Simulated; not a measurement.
# SiC (model cell, started as layered BN type): phonon inputs changed

Wanted: the effect of changed and faulty phonon settings on SiC (model cell, started as layered BN type).

Main program and level: unnamed code; DFT PBEsol, scalar-relativistic, plane waves, PAW.

Report form: the programs' logs are mostly left out.

The structure was built from a prototype and need not be the compound's stable phase.

## Step 1: Starting point

The structure is hexagonal, space group P6_3/mmc (No. 194). The conventional cell has a = 3.168 Å, b = 3.168 Å, c = 4.686 Å, α = 90.00°, β = 90.00°, γ = 120.00°. Si has 3 C at 1.83 Å nearest. C has 3 Si at 1.83 Å nearest. Farther neighbours are not listed.

## Step 2: Linear response at the zone centre

The cell comes from relaxations at this level that are not shown. The zone centre comes first: it holds the modes that light can see, as far as symmetry allows. No field response is asked, since the mesh shows no gap.

Input file input.yaml:

```yaml
crystal:
  lattice:
    - [3.1677838643, 0.0, 0.0]
    - [-1.5838919322, 2.7433813001, 0.0]
    - [0.0, 0.0, 4.6859849543]
  atoms:
    - { symbol: Si, position: [0.3333333333, 0.6666666667, 0.25] }
    - { symbol: Si, position: [0.6666666667, 0.3333333333, 0.75] }
    - { symbol: C, position: [0.6666666667, 0.3333333333, 0.25] }
    - { symbol: C, position: [0.3333333333, 0.6666666667, 0.75] }
kpoints:
  mp_grid: { grid: [15, 15, 8] }
hamiltonian:
  xc: pbesol
scf:
  occupations: { method: methfessel_paxton, width: 0.15 }
output:
  eigenvalues: true
phonons:
  method: dfpt
```

Run with:

```console
$ dft run input.yaml --threads 4 --pin off --max-ram 7168MiB --backend cpu --events-out ev --progress --plain --runs-dir out
```

The job ended after 5.8 s (4 threads of AMD EPYC 9R45 (Zen 5), shared host; peak memory 0.85 GiB; 20 s of CPU time).

Numbers from this step:

| Quantity | Value |
| --- | --- |
| volume per atom | 10.18 Å³ |
| gap on the k-mesh | 0 eV |
| sum-rule residual before enforcement | 2.46e-5 eV/Å² |
| point group | 6/mmm |
| highest optical mode at the zone centre (no LO-TO term) | 925.1 cm⁻¹ |
| lowest optical zone-centre mode | -592.9 cm⁻¹ |

Patterns of degenerate modes are one choice out of their space. The modes at Γ (shares of kinetic energy by element, %) (negative means imaginary):

```tsv
mode	frequency (cm⁻¹)	symmetry	Si %	C %
1	-592.9	A2u	30	70
2	-88.0	B1g	91	9
3	0.0	acoustic	70	30
4	0.0	acoustic	70	30
5	0.0	acoustic	70	30
6	212.4	E2g	74	26
7	212.4	E2g	74	26
8	586.0	B1g	9	91
9	916.0	E1u	30	70
10	916.0	E1u	30	70
11	925.1	E2g	26	74
12	925.1	E2g	26	74
```

Displacements in mode 1 (-592.9 cm⁻¹), the largest set to 1:
```
Si1  0.00  0.00 -0.43
Si2  0.00  0.00 -0.43
C3   0.00  0.00  1.00
C4   0.00  0.00  1.00
```

Displacements in mode 11 (925.1 cm⁻¹), the largest set to 1:
```
Si1  0.00 -0.39  0.00
Si2  0.00  0.39  0.00
C3   0.00  1.00  0.00
C4   0.00 -1.00  0.00
```

Before it was imposed, the acoustic sum rule was missed by 2.5e-5 eV/Å². Small misses are needed for a sound result but don't prove that mesh and cutoff are converged. The lowest optical mode is imaginary, 592.9i cm⁻¹, so the energy falls along it.

## Step 3: Phonons on a q mesh

Stability and thermal properties need the whole zone. Linear response on a 3×3×2 q mesh gives force constants as far as a supercell of that size would.

Changes to input.yaml since step 2:

```diff
@@ -20 +20,9 @@
   method: dfpt
+  qmesh: [3, 3, 2]
+  temperatures: { t_max: 1000, t_step: 50 }
+  qpath:
+    path:
+      - [[0.0, 0.0, 0.0], [0.5, 0.0, 0.0], [0.33333333, 0.33333333, 0.0], [0.0, 0.0, 0.0], [0.0, 0.0, 0.5], [0.5, 0.0, 0.5], [0.33333333, 0.33333333, 0.5], [0.0, 0.0, 0.5]]
+      - [[0.5, 0.0, 0.5], [0.5, 0.0, 0.0]]
+      - [[0.33333333, 0.33333333, 0.5], [0.33333333, 0.33333333, 0.0]]
+    npoints: 10
```

Elapsed: 40 s, on 4 threads; peak memory 1 GiB.

This step gave:

```
sum-rule residual before enforcement                    : 2.51e-5 eV/Å²
lowest frequency on the path                            : -592.9 cm⁻¹
highest frequency on the path or at a solved wavevector : 973 cm⁻¹
lowest mode on the q mesh (acoustic modes at Γ apart)   : -592.9 cm⁻¹
```

Frequencies (cm⁻¹) solved at each irreducible wavevector; negative means imaginary. Frequencies by wavevector, by row:

```tsv
q in reciprocal lattice units	star	mode 1	mode 2	mode 3	mode 4	mode 10	mode 11	mode 12
0 0 0	1	-592.9	-88	0	0	916	925.1	925.1
0 0 -0.5	1	148.5	148.5	177.5	177.5	920.4	920.4	920.4
0 0.3333 0	6	-477.2	-259	211.1	275.6	897.6	917.2	971.4
0 0.3333 -0.5	6	81.6	81.6	290.7	290.7	902.9	925.9	925.9
0.3333 0.3333 0	2	-365.7	-365.7	383.7	428.7	839.6	904.6	968.5
0.3333 0.3333 -0.5	2	128.8	128.8	139.3	139.3	831	945	945
```

Symmetry leaves 6 wavevectors to solve. The lowest mode among them, the acoustic zeros apart, lies at Γ and is imaginary, 592.9i cm⁻¹, so the energy falls along it.

## Step 4: Test: another q mesh

The change under test: another q mesh. The response couples k to k + q. Against the base run the input also has a cap on SCF iterations.

Changes to input.yaml since step 3:

```diff
@@ -16,2 +16,3 @@
   occupations: { method: methfessel_paxton, width: 0.15 }
+  max_iter: 50
 output:
@@ -20,3 +21,3 @@
   method: dfpt
-  qmesh: [3, 3, 2]
+  qmesh: [5, 5, 3]
   temperatures: { t_max: 1000, t_step: 50 }
```

Wall time 2.1 s (4 threads); peak memory 0.83 GiB.

The run ended with an error after its SCF cycle had converged; no result of it is taken.

The fault put into the input: a q mesh that the k mesh doesn't hold.

## Step 5: Test: a typed displacement of 0.002 Å

The change under test: a typed displacement of 0.002 Å. A short step drowns in force noise and a long one picks up anharmonic terms. Against the base run the input also has finite displacements, to which this key belongs, in place of linear response, in the unit cell.

input.yaml, the sections that differ from step 4:

```yaml
scf:
  occupations: { method: methfessel_paxton, width: 0.15 }
phonons:
  method: fd
  supercell: [1, 1, 1]
  amplitude: 0.002
# crystal, kpoints, hamiltonian, output: as in step 4
```

It took 6.2 s on 4 threads; peak memory 0.71 GiB.

Numbers from this step:

- sum-rule residual before enforcement: 2.50e-4 eV/Å²

Patterns of degenerate modes are one choice out of their space. The modes at Γ (shares of kinetic energy by element, %) (negative means imaginary):

(Unchanged from step 2.)

With finite displacements and a typed displacement of 0.002 Å in place of linear response, the modes at Γ move by less than 0.1 cm⁻¹.

## Step 6: Test: coarser exchange-correlation grid

The change under test: coarser exchange-correlation grid. A coarse grid for exchange and correlation breaks translation symmetry slightly, which shows in the acoustic modes. Against the base run the input also has a 2×2×2 q mesh and a 16×16×8 k mesh.

input.yaml, the sections that differ from step 5:

```yaml
kpoints:
  mp_grid: { grid: [16, 16, 8] }
phonons:
  method: dfpt
  qmesh: [2, 2, 2]
  temperatures: { t_max: 1000, t_step: 50 }
  qpath:
    path:
      - [[0.0, 0.0, 0.0], [0.5, 0.0, 0.0], [0.33333333, 0.33333333, 0.0], [0.0, 0.0, 0.0], [0.0, 0.0, 0.5], [0.5, 0.0, 0.5], [0.33333333, 0.33333333, 0.5], [0.0, 0.0, 0.5]]
      - [[0.5, 0.0, 0.5], [0.5, 0.0, 0.0]]
      - [[0.33333333, 0.33333333, 0.5], [0.33333333, 0.33333333, 0.0]]
    npoints: 10
basis:
  xc_grid: 1
# crystal, hamiltonian, scf, output: as in step 5
```

The job ended after 26 s (4 threads; peak memory 0.87 GiB).

This step gave:

- sum-rule residual before enforcement: 2.97e-4 eV/Å²
- lowest frequency on the path: -593.6 cm⁻¹
- highest frequency on the path or at a solved wavevector: 940.9 cm⁻¹
- highest optical mode at the zone centre (no LO-TO term): 924.9 cm⁻¹
- lowest optical zone-centre mode: -593.6 cm⁻¹
- lowest mode on the q mesh (acoustic modes at Γ apart): -593.6 cm⁻¹

Frequencies (cm⁻¹) solved at each irreducible wavevector; negative means imaginary. Frequencies by wavevector, by row:

```tsv
q in reciprocal lattice units	star	mode 1	mode 2	mode 3	mode 4	mode 10	mode 11	mode 12
0 0 0	1	-593.6	-89.3	0	0	916	924.9	924.9
0 0 -0.5	1	148	148	177.5	177.5	920.4	920.4	920.4
0 -0.5 0	3	-422.4	-327.7	233.2	336.6	883.6	911.1	915.5
0 -0.5 -0.5	3	96.2	96.2	236.6	236.6	888	900	900
```

Patterns of degenerate modes are one choice out of their space. Modes at Γ, with each element's share of the kinetic energy (negative means imaginary):

```tsv
mode	frequency (cm⁻¹)	symmetry	Si %	C %
1	-593.6	A2u	30	70
2	-89.3	B1g	91	9
3	0.0	acoustic	70	30
4	0.0	acoustic	70	30
5	0.0	acoustic	70	30
6	212.1	E2g	74	26
7	212.1	E2g	74	26
8	586.0	B1g	9	91
9	916.0	E1u	30	70
10	916.0	E1u	30	70
11	924.9	E2g	26	74
12	924.9	E2g	26	74
```

With coarser exchange-correlation grid the modes at Γ move by up to 1.3 cm⁻¹.

## Step 7: What came out

- highest optical mode at the zone centre (no LO-TO term), base: 925 cm⁻¹
- lowest optical zone-centre mode, base: -593 cm⁻¹
- highest optical mode at the zone centre (no LO-TO term), a typed displacement of 0.002 Å: 925 cm⁻¹
- lowest optical zone-centre mode, a typed displacement of 0.002 Å: -593 cm⁻¹
- highest optical mode at the zone centre (no LO-TO term), coarser exchange-correlation grid: 925 cm⁻¹
- lowest optical zone-centre mode, coarser exchange-correlation grid: -594 cm⁻¹

Of the tests that ran, the largest move (1.3 cm⁻¹) comes with coarser exchange-correlation grid. With another q mesh the run ended with an error: a q mesh that the k mesh doesn't hold. With finite displacements and a typed displacement of 0.002 Å in place of linear response, the modes at Γ move by less than 0.1 cm⁻¹. With coarser exchange-correlation grid the modes at Γ move by up to 1.3 cm⁻¹. The base run itself has imaginary modes: it ran to its end, but the structure is not a minimum. With no gap, or one that is small against the smearing, the frequencies hang on the k mesh and the smearing, most of all near Kohn anomalies. A phonon run warned that its eigensolver left some bands unconverged in a pass. The starting cell was built on a prototype and not taken from a measurement, so the phase need not exist. These are harmonic frequencies at zero temperature: anharmonic shifts, linewidths and thermal expansion are left out.

[Logs are printed without paths, hosts, clocks, repeated set-up lines and the standing remarks that a program may print on its own settings, such as how far it seeks lower states.]

[Hosts, paths, dates, database ids (printed as entryN), source tags and the programs' standing remarks are cut or masked in the printed files.]
